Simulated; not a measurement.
## Simulated STM of Rh(110)-(2x1)-N, hollow site

Aim: Tersoff-Hamann images and vacuum spectra of Rh(110)-(2x1)-N, hollow site.

Method: plane-wave DFT, PBE, built-in PAW, in the first sound run; inputs show where later runs differ.

### Step 1. The structure

The cell holds 11 atoms: 10 Rh and 1 N. Its edges and angles: a = 3.800 Å, b = 5.374 Å, c = 22.874 Å, α = 90.0°, β = 90.0°, γ = 90.0°. Vacuum lies along c.

### Step 2. Relaxing the slab

The structure is relaxed first, because levels and dipoles at a surface follow the positions of the outer atoms.

Contents of input.yaml:

```yaml
crystal:
  lattice:
    - [3.8, 0.0, 0.0]
    - [0.0, 5.374011537, 0.0]
    - [0.0, 0.0, 22.874011537]
  atoms:
    - { symbol: Rh, position: [0.0, 0.0, 0.3716007569] }
    - { symbol: Rh, position: [0.0, 0.5, 0.3716007569] }
    - { symbol: Rh, position: [0.5, 0.25, 0.4303356614] }
    - { symbol: Rh, position: [0.5, 0.75, 0.4303356614] }
    - { symbol: Rh, position: [0.0, 0.0, 0.489070566] }
    - { symbol: Rh, position: [0.0, 0.5, 0.489070566] }
    - { symbol: Rh, position: [0.5, 0.25, 0.5478054705] }
    - { symbol: Rh, position: [0.5, 0.75, 0.5478054705] }
    - { symbol: Rh, position: [0.0, 0.0, 0.6065403751] }
    - { symbol: Rh, position: [0.0, 0.5, 0.6065403751] }
    - { symbol: "N", position: [0.5, 0.25, 0.6283992431] }
kpoints:
  mp_grid: { grid: [7, 5, 1] }
hamiltonian:
  xc: pbe
scf:
  occupations: { method: fermi_dirac, width: 0.1 }
  convergence: { dr2_threshold: 1.0e-08 }
efield:
  axis: 3
  dipole_correction: true
  ramp_position: 0.97
  ramp_width: 0.06
relax:
  f_tol: 0.015
  max_steps: 90
  constraints: [{ sites: [0, 1, 2, 3] }]
output:
  write_potential: true
  write_density: true
  volumetric_format: npy
```

Launch:

```
$ dft run input.yaml --threads 4 --pin off --max-ram 6144MiB --backend cpu --events-out ev --progress --plain --runs-dir out
```

Numbers of over 12 decimals in the logs are rounded to 6 here.

Output:

```text
Engine: dft, aarch64-unknown-linux-gnu
Pseudopotentials: kind: paw
Pseudopotential: Rh, paw, valence charge 17, recommended cutoff 420 eV (normal), Rh.paw
Pseudopotential: N, paw, valence charge 5, recommended cutoff 420 eV (normal), N.paw
Functional definition: PBE
  parameter kappa = 0.804
  parameter beta = 0.066725
  exchange = pbe_x(kappa = kappa, mu = beta*pi^2/3)
  correlation = pbe_c(beta = beta)
Crystal: 11 atoms, lattice volume = 467.116 Å³
Basis set: ecut = 420 eV, 9085 PW (Γ), exchange–correlation on 54×72×320 points (8 copies of the dense FFT grid, shifted against one another)
Bands: 105, of which v1, the nominal top of the filled ones, is band 88 counted from 1 (87 counted from 0)
Symmetry: 4 space group operations
Space group: Pmm2 (ITA 25), of the structure as read, at distance tolerance 7.8e-5 Å
k-points: 12 of 35
Non-local potential: Rh, projectors of the file, l = 0: 3, l = 1: 2, l = 2: 2, l = 3: 1
Non-local potential: N, projectors of the file, l = 0: 2, l = 1: 2, l = 2: 1
PAW form: soft (Blöchl's): semilocal exchange-correlation on the pseudo side does not see the compensation charge
PAW one-centre angular grid: Rh, 590 points (default); XC on 64 Gauss nodes
PAW one-centre angular grid: N, 110 points (default); XC on 64 Gauss nodes
Initial density: superposition of atomic densities (neutral atoms: chi_scale 0, normalization atom), corrected by the library's trained network
Initial wavefunctions: pseudopotential atomic-orbital guess
Functional: x = pbe(κ = 0.804, μ = 0.219515), c = pbe(β = 0.066725)
SCF iter   1: F=—  HF=-64406.120658 eV  |F-HF|=—  |Δ(HF+E_count)|=         —  Δρ=8.82e-3  dr2=1.11e0  ethr=1.77e-3  p=-0.035 e·Å  D=-1.36e-2 V/Å  ΔV_dip=0.31 eV  dr2_dipole=1.89e-1  V_vac-E_F(+/−)=4.78/4.47 eV  ⟨swp⟩=8.3  Hψ=5609  notcnv=0  defer=10
efield: sawtooth ramp at fractional position 0.9700 (set: `efield.ramp_position`, or a place that a band, a saddle search or an elastic batch's reference lends), width 0.0600; the density the first Hamiltonian is built on has a dipole p = -0.035 e·Å; the dipole correction subtracts the counter field D = -1.36e-2 V/Å, which shifts the + side's vacuum level by +0.31 eV against the − side's; the planar-averaged density in the ramp window peaks in size at 1.9e-5 e/Å³
preconditioner: auto → LDOS  [metal: Δε(μ)=0.019 eV  Ē_g=5.313 eV  σ=0.100 eV  W_gap=0.05  n_scr=104 (ndim 8)  ℏωp=16.7 eV  f_vac=0.623  D(μ)=18.26/eV (n_scr^D=152)  β→1.0]
SCF iter   2: F=—  HF=-64406.096416 eV  |F-HF|=—  |Δ(HF+E_count)|=   2.42e-2  Δρ=3.28e-3  dr2=4.46e-2  ethr=6.36e-4  p=-0.056 e·Å  D=-2.18e-2 V/Å  ΔV_dip=0.50 eV  dr2_dipole=1.38e-3  V_vac-E_F(+/−)=5.07/4.58 eV  ⟨swp⟩=2.4  Hψ=1524  notcnv=0  defer=24
SCF iter   3: F=—  HF=-64406.096551 eV  |F-HF|=—  |Δ(HF+E_count)|=   1.34e-4  Δρ=2.30e-3  dr2=1.85e-2  ethr=2.55e-5  p=-0.055 e·Å  D=-2.13e-2 V/Å  ΔV_dip=0.49 eV  dr2_dipole=1.04e-3  V_vac-E_F(+/−)=5.04/4.55 eV  ⟨swp⟩=3.0  Hψ=2944  notcnv=0  defer=24
SCF iter   4: F=—  HF=-64406.093269 eV  |F-HF|=—  |Δ(HF+E_count)|=   3.28e-3  Δρ=4.30e-4  dr2=2.30e-3  ethr=1.06e-5  p=-0.056 e·Å  D=-2.18e-2 V/Å  ΔV_dip=0.50 eV  dr2_dipole=6.19e-9  V_vac-E_F(+/−)=5.06/4.56 eV  ⟨swp⟩=2.0  Hψ=1748  notcnv=0  defer=24
SCF iter   5: F=—  HF=-64406.093430 eV  |F-HF|=—  |Δ(HF+E_count)|=   1.61e-4  Δρ=2.04e-4  dr2=3.00e-4  ethr=1.31e-6  p=-0.057 e·Å  D=-2.21e-2 V/Å  ΔV_dip=0.50 eV  dr2_dipole=5.67e-6  V_vac-E_F(+/−)=5.06/4.55 eV  ⟨swp⟩=2.0  Hψ=1701  notcnv=0  defer=24
SCF iter   6: F=—  HF=-64406.093426 eV  |F-HF|=—  |Δ(HF+E_count)|=   3.73e-6  Δρ=5.20e-5  dr2=2.11e-5  ethr=1.71e-7  p=-0.057 e·Å  D=-2.20e-2 V/Å  ΔV_dip=0.50 eV  dr2_dipole=1.34e-6  V_vac-E_F(+/−)=5.06/4.56 eV  ⟨swp⟩=2.0  Hψ=1821  notcnv=0  defer=24
SCF iter   7: F=—  HF=-64406.093168 eV  |F-HF|=—  |Δ(HF+E_count)|=   2.58e-4  Δρ=1.67e-5  dr2=3.00e-6  ethr=1.21e-8  p=-0.057 e·Å  D=-2.20e-2 V/Å  ΔV_dip=0.50 eV  dr2_dipole=4.32e-7  V_vac-E_F(+/−)=5.06/4.56 eV  ⟨swp⟩=2.1  Hψ=1875  notcnv=0  defer=24
SCF iter   8: F=—  HF=-64406.092674 eV  |F-HF|=—  |Δ(HF+E_count)|=   4.94e-4  Δρ=6.23e-6  dr2=2.14e-7  ethr=1.72e-9  p=-0.057 e·Å  D=-2.20e-2 V/Å  ΔV_dip=0.50 eV  dr2_dipole=2.12e-8  V_vac-E_F(+/−)=5.06/4.56 eV  ⟨swp⟩=2.2  Hψ=2087  notcnv=0  defer=23
SCF iter   9: F=—  HF=-64406.092675 eV  |F-HF|=—  |Δ(HF+E_count)|=   1.17e-6  Δρ=1.90e-6  dr2=2.69e-8  ethr=1.22e-10  p=-0.057 e·Å  D=-2.20e-2 V/Å  ΔV_dip=0.50 eV  dr2_dipole=1.35e-9  V_vac-E_F(+/−)=5.06/4.56 eV  ⟨swp⟩=2.2  Hψ=1861  notcnv=0  defer=23
SCF iter  10: F=-64406.092676 eV  HF=-64406.092676 eV  |F-HF|=2.07e-8  |Δ(HF+E_count)|=   9.15e-8  Δρ=6.31e-7  dr2=1.55e-9  ethr=5.71e-12  p=-0.057 e·Å  D=-2.20e-2 V/Å  ΔV_dip=0.50 eV  dr2_dipole=1.64e-11  V_vac-E_F(+/−)=5.06/4.56 eV  ⟨swp⟩=9.3  Hψ=8636  notcnv=0
SCF 1 converged in 10 iterations: F = -64406.092676 eV  dr2 = 1.55e-9
  greatest PAW one-centre occupation: 1.000 electrons in one spin orbital (limit 2), on the Rh atom at site 6 (counted from 0), in its partial waves of l = 0
relax step   1: F+E_penalty+E_count = -64406.09267557 eV  Δ(F+E_penalty+E_count) = +0.000e0 eV  max|allowed force component| = 7.471e-1 eV/Å  Δτ_max = 0.0000 Å  (10 SCF iters, accepted)
Initial density: handed on by an earlier stage of this run
Initial wavefunctions: those handed on with the density
iter 1 solved again at ethr=1.50e-4 eV; its pass at ethr=3.10e-3 eV (dr2=2.62e-1 eV) is discarded
SCF iter   1: F=—  HF=-64406.190258 eV  |F-HF|=—  |Δ(HF+E_count)|=         —  Δρ=7.32e-3  dr2=2.93e-1  ethr=1.50e-4  p=-0.057 e·Å  D=-2.20e-2 V/Å  ΔV_dip=0.50 eV  dr2_dipole=7.97e-2  V_vac-E_F(+/−)=5.06/4.56 eV  ⟨swp⟩=1.8  Hψ=4194  notcnv=0  defer=24
efield: sawtooth ramp at fractional position 0.9700 (set: `efield.ramp_position`, or a place that a band, a saddle search or an elastic batch's reference lends), width 0.0600; the density the first Hamiltonian is built on has a dipole p = -0.057 e·Å; the dipole correction subtracts the counter field D = -2.20e-2 V/Å, which shifts the + side's vacuum level by +0.50 eV against the − side's; the planar-averaged density in the ramp window peaks in size at 1.8e-6 e/Å³
preconditioner: auto → LDOS  [metal: Δε(μ)=0.004 eV  Ē_g=5.282 eV  σ=0.100 eV  W_gap=0.01  n_scr=104 (ndim 8)  ℏωp=16.7 eV  f_vac=0.621  D(μ)=18.26/eV (n_scr^D=152)  β→1.0]
SCF iter   2: F=—  HF=-64406.183064 eV  |F-HF|=—  |Δ(HF+E_count)|=   7.19e-3  Δρ=2.93e-3  dr2=3.57e-2  ethr=1.50e-4  p=-0.068 e·Å  D=-2.62e-2 V/Å  ΔV_dip=0.60 eV  dr2_dipole=3.35e-3  V_vac-E_F(+/−)=5.11/4.51 eV  ⟨swp⟩=2.0  Hψ=2048  notcnv=0  defer=24
[...]
SCF iter   8: F=—  HF=-64406.185491 eV  |F-HF|=—  |Δ(HF+E_count)|=   2.79e-7  Δρ=2.07e-6  dr2=3.19e-8  ethr=1.24e-10  p=-0.066 e·Å  D=-2.57e-2 V/Å  ΔV_dip=0.59 eV  dr2_dipole=3.90e-9  V_vac-E_F(+/−)=5.10/4.51 eV  ⟨swp⟩=2.0  Hψ=2120  notcnv=0  defer=24
SCF iter   9: F=-64406.185491 eV  HF=-64406.185491 eV  |F-HF|=2.90e-8  |Δ(HF+E_count)|=   1.16e-7  Δρ=8.02e-7  dr2=5.96e-9  ethr=5.71e-12  p=-0.066 e·Å  D=-2.57e-2 V/Å  ΔV_dip=0.59 eV  dr2_dipole=9.52e-10  V_vac-E_F(+/−)=5.10/4.51 eV  ⟨swp⟩=9.6  Hψ=8636  notcnv=0
SCF 3 converged in 9 iterations: F = -64406.185491 eV  dr2 = 5.96e-9
relax step   3: F+E_penalty+E_count = -64406.18549144 eV  Δ(F+E_penalty+E_count) = -8.795e-3 eV  max|allowed force component| = 1.058e-1 eV/Å  Δτ_max = 0.0392 Å  (9 SCF iters, accepted)
[...]
relax step   4: F+E_penalty+E_count = -64406.18571736 eV  Δ(F+E_penalty+E_count) = -2.259e-4 eV  max|allowed force component| = 9.264e-2 eV/Å  Δτ_max = 0.0122 Å  (7 SCF iters, accepted)
SCF iter   1: F=—  HF=-64406.186722 eV  |F-HF|=—  |Δ(HF+E_count)|=         —  Δρ=2.29e-4  dr2=2.05e-4  ethr=1.21e-6  p=-0.068 e·Å  D=-2.63e-2 V/Å  ΔV_dip=0.60 eV  dr2_dipole=2.87e-6  V_vac-E_F(+/−)=5.11/4.51 eV  ⟨swp⟩=2.0  Hψ=2122  notcnv=0  defer=24
efield: sawtooth ramp at fractional position 0.9700 (set: `efield.ramp_position`, or a place that a band, a saddle search or an elastic batch's reference lends), width 0.0600; the density the first Hamiltonian is built on has a dipole p = -0.068 e·Å; the dipole correction subtracts the counter field D = -2.63e-2 V/Å, which shifts the + side's vacuum level by +0.60 eV against the − side's; the planar-averaged density in the ramp window peaks in size at 1.1e-6 e/Å³
preconditioner: auto → LDOS  [metal: Δε(μ)=0.011 eV  Ē_g=5.297 eV  σ=0.100 eV  W_gap=0.03  n_scr=104 (ndim 8)  ℏωp=16.7 eV  f_vac=0.623  D(μ)=18.10/eV (n_scr^D=152)  β→1.0]
SCF iter   2: F=—  HF=-64406.186682 eV  |F-HF|=—  |Δ(HF+E_count)|=   3.96e-5  Δρ=1.01e-4  dr2=6.35e-5  ethr=1.17e-7  p=-0.067 e·Å  D=-2.59e-2 V/Å  ΔV_dip=0.59 eV  dr2_dipole=1.05e-5  V_vac-E_F(+/−)=5.10/4.51 eV  ⟨swp⟩=2.8  Hψ=2040  notcnv=0  defer=24
SCF iter   3: F=—  HF=-64406.186459 eV  |F-HF|=—  |Δ(HF+E_count)|=   2.23e-4  Δρ=3.48e-5  dr2=8.79e-6  ethr=3.63e-8  p=-0.067 e·Å  D=-2.60e-2 V/Å  ΔV_dip=0.59 eV  dr2_dipole=8.47e-8  V_vac-E_F(+/−)=5.11/4.51 eV  ⟨swp⟩=2.2  Hψ=1817  notcnv=0  defer=24
SCF iter   4: F=—  HF=-64406.185966 eV  |F-HF|=—  |Δ(HF+E_count)|=   4.94e-4  Δρ=1.29e-5  dr2=1.44e-6  ethr=5.02e-9  p=-0.067 e·Å  D=-2.60e-2 V/Å  ΔV_dip=0.59 eV  dr2_dipole=8.38e-8  V_vac-E_F(+/−)=5.11/4.51 eV  ⟨swp⟩=3.1  Hψ=2027  notcnv=0  defer=24
SCF iter   5: F=—  HF=-64406.185966 eV  |F-HF|=—  |Δ(HF+E_count)|=   5.72e-7  Δρ=4.33e-6  dr2=1.48e-7  ethr=8.23e-10  p=-0.067 e·Å  D=-2.59e-2 V/Å  ΔV_dip=0.59 eV  dr2_dipole=7.42e-9  V_vac-E_F(+/−)=5.11/4.51 eV  ⟨swp⟩=2.5  Hψ=1817  notcnv=0  defer=24
SCF iter   6: F=—  HF=-64406.185967 eV  |F-HF|=—  |Δ(HF+E_count)|=   4.59e-7  Δρ=1.71e-6  dr2=1.92e-8  ethr=8.47e-11  p=-0.067 e·Å  D=-2.59e-2 V/Å  ΔV_dip=0.59 eV  dr2_dipole=5.39e-11  V_vac-E_F(+/−)=5.11/4.51 eV  ⟨swp⟩=2.0  Hψ=1818  notcnv=0  defer=24
SCF iter   7: F=-64406.185967 eV  HF=-64406.185967 eV  |F-HF|=1.60e-8  |Δ(HF+E_count)|=   1.13e-7  Δρ=4.90e-7  dr2=2.40e-9  ethr=5.71e-12  p=-0.067 e·Å  D=-2.59e-2 V/Å  ΔV_dip=0.59 eV  dr2_dipole=2.13e-10  V_vac-E_F(+/−)=5.11/4.51 eV  ⟨swp⟩=9.1  Hψ=8456  notcnv=0
SCF 5 converged in 7 iterations: F = -64406.185967 eV  dr2 = 2.40e-9
relax step   5: F+E_penalty+E_count = -64406.18596682 eV  Δ(F+E_penalty+E_count) = -2.495e-4 eV  max|allowed force component| = 7.238e-4 eV/Å  Δτ_max = 0.0037 Å  (7 SCF iters, accepted)
NSCF: frozen V_eff on 12 k-points
the band table was solved once a step of the walk had ended and its energy, with any forces and stress, was formed, with the checks that follow a solve (6597 applications of the Hamiltonian). They found nothing against the state; the energy, forces and stress were not computed again (output.eigenvalues in the input reference)
WARN: The input density's exchange-correlation potential varies sharply where the density is thin. Do not read a vacuum level from v_tot or v_xc, or from such a field of the output density. On a cell that repeats whose density bears no net charge and no dipole along the vacuum's axis use v_es (v_loc + v_h of the components); under efield.dipole_correction with no amplitude use v_es + v_field, which holds any external [...]
SCF converged after 7 iterations
Free energy (F): -64406.185967 eV
Harris-Foulkes:  -64406.185967 eV  (|F-HF|=1.60e-8)
Internal energy: -64405.593545 eV  (E = F + TS)
E sigma→0 (E₀):  -64405.889756 eV
Entropy (-TS):   -0.592422 eV (-53.857 meV/atom)
Fermi energy:    3.407903 eV
Dipole field:    D = -0.025934 V/Å  (p = -0.066948 e·Å, saw-weighted, corrected)
Work function:   Φ+ = 5.1054 eV   Φ− = 4.5121 eV
Levels:          The Fermi level and band energies are counted from a zero that moves with the ramp; work functions are not
--- Per-component energies (eV) ---
  E_band       = -4051.644173
  E_kinetic    = 5847.631173
  E_local      = -268787.580912  (includes V_loc(G=0)·N_el)
  E_nonlocal   = 3604.178386
  E_hartree    = 130433.256800
  E_xc         = -2267.414743
  E_vxc        = -2845.844991  (∫ρ·V_xc dr)
  E_paw        = -35999.798152  (= ΣΔE_a)
  E_vpaw       = -2735.886416  (= ΣTr[D̂ρ^β])
  E_aug_tail   = 0.008704  (compensation charges beyond the density's cutoff)
  E_efield     = 0.000868  (sawtooth field / dipole correction)
  E_vefield    = -0.670498  (∫n·V_field dr)
  E_ewald      = 102764.124333
  E_smearing   = -0.592422  (= −TS)
  E_closure    = -0.000000  (closes the sum)
  Σ components = -64406.185967   (vs F -64406.185967, Δ=0.00e0)
--- Forces (eV/Å), atoms counted from 1 ---
  atom   1  Rh     0.00000000    -0.02896159     0.75898520
  atom   2  Rh     0.00000000     0.02896159     0.75898520
  atom   3  Rh     0.00000000     0.00000000    -1.10913770
  atom   4  Rh     0.00000000     0.00000000    -0.40752914
  atom   5  Rh     0.00000000     0.00045054    -0.00072381
  atom   6  Rh     0.00000000    -0.00045054    -0.00072381
  atom   7  Rh     0.00000000     0.00000000    -0.00013129
  atom   8  Rh     0.00000000     0.00000000     0.00024322
  atom   9  Rh     0.00000000    -0.00034174    -0.00028606
  atom  10  Rh     0.00000000     0.00034174    -0.00028606
  atom  11  N      0.00000000     0.00000000     0.00060491
  max |Σ_I F_I| component: 6.83e-7 eV/Å
--- Band table (eV; the first three rows and the last of 12) ---
  k-point 0: bands = [... 84 lower, 3.2401, 3.4977, 3.6059, 3.6937, 3.7335, 3.9751, 3.9944, 4.1569, ... 13 higher]
  k-point 1: bands = [... 84 lower, 3.2316, 3.3305, 3.4170, 3.5388, 3.6774, 3.6979, 3.9721, 4.0148, ... 13 higher]
  k-point 2: bands = [... 84 lower, 2.9275, 3.0208, 3.1613, 3.2074, 3.3172, 3.3900, 3.5508, 3.7653, ... 13 higher]
  k-point 11: bands = [... 84 lower, 2.6444, 2.7490, 2.9435, 3.0737, 3.2355, 3.3876, 3.4401, 3.5367, ... 13 higher]
--- Relaxed structure (5 steps of the walk, 5 accepted, 0 SCFs on fresh bases) ---
  F+E_penalty+E_count = -64406.18596682 eV   max|allowed force component| = 7.238e-4 eV/Å
  atoms:
    - { symbol: Rh, position: [0.0, 0.0, 0.371601] }
    - { symbol: Rh, position: [0.0, 0.5, 0.371601] }
    - { symbol: Rh, position: [0.5, 0.25, 0.430336] }
    - { symbol: Rh, position: [0.5, 0.75, 0.430336] }
    - { symbol: Rh, position: [0, -0.00108018, 0.487501] }
    - { symbol: Rh, position: [0, 0.501080, 0.487501] }
    - { symbol: Rh, position: [0.5, 0.25, 0.547817] }
    - { symbol: Rh, position: [0.5, 0.75, 0.553135] }
    - { symbol: Rh, position: [0, 0.00830082, 0.607702] }
    - { symbol: Rh, position: [0, 0.491699, 0.607702] }
    - { symbol: N, position: [0.5, 0.25, 0.629573] }
```

The job ended after 90 s (4 threads of Arm Neoverse V1, shared host; peak memory 1.3 GiB; 5.7 min of CPU time).

This run has no spin polarisation although its electron count is odd.

The steps of the relaxation:

| step | energy less that of the first step (eV) | largest force component (eV/Å) |
| --- | --- | --- |
| 1 | 0.0000 | 0.7471 |
| 2 | -0.0840 | 0.4255 |
| 3 | -0.0928 | 0.1058 |
| 4 | -0.0930 | 0.0926 |
| 5 | -0.0933 | 0.0007 |

The run keeps the 4 symmetry operations that it works with, so distortions that break them were not tested.

The atoms that moved most (Å):

| atom | dx | dy | dz | length |
| --- | --- | --- | --- | --- |
| Rh8 | 0.000 | 0.000 | 0.122 | 0.122 |
| Rh9 | 0.000 | 0.045 | 0.027 | 0.052 |
| Rh10 | 0.000 | -0.045 | 0.027 | 0.052 |
| Rh6 | 0.000 | 0.006 | -0.036 | 0.036 |
| Rh5 | 0.000 | -0.006 | -0.036 | 0.036 |
| N11 | 0.000 | 0.000 | 0.027 | 0.027 |

This step gave:

- energy at zero smearing: -64405.8898 eV
- work function, upper face: 5.105 eV
- work function, lower face: 4.512 eV
- dipole along the normal: -0.06695 e·Å
- step between the vacuum levels: 0.5932 eV

The relaxation took 5 steps and lowered the energy by 0.093 eV; the largest force on the free atoms ends at 7.2e-4 eV/Å.

The work function of the upper face is 5.11 eV.

(Continued in part 2 of 4.)

[Logs are printed without paths, hosts, clocks, repeated set-up lines and the standing remarks that a program may print on its own settings, such as how far it seeks lower states.]

[Hosts, paths, dates, database ids (printed as entryN), source tags and the programs' standing remarks are cut or masked in the printed files.]
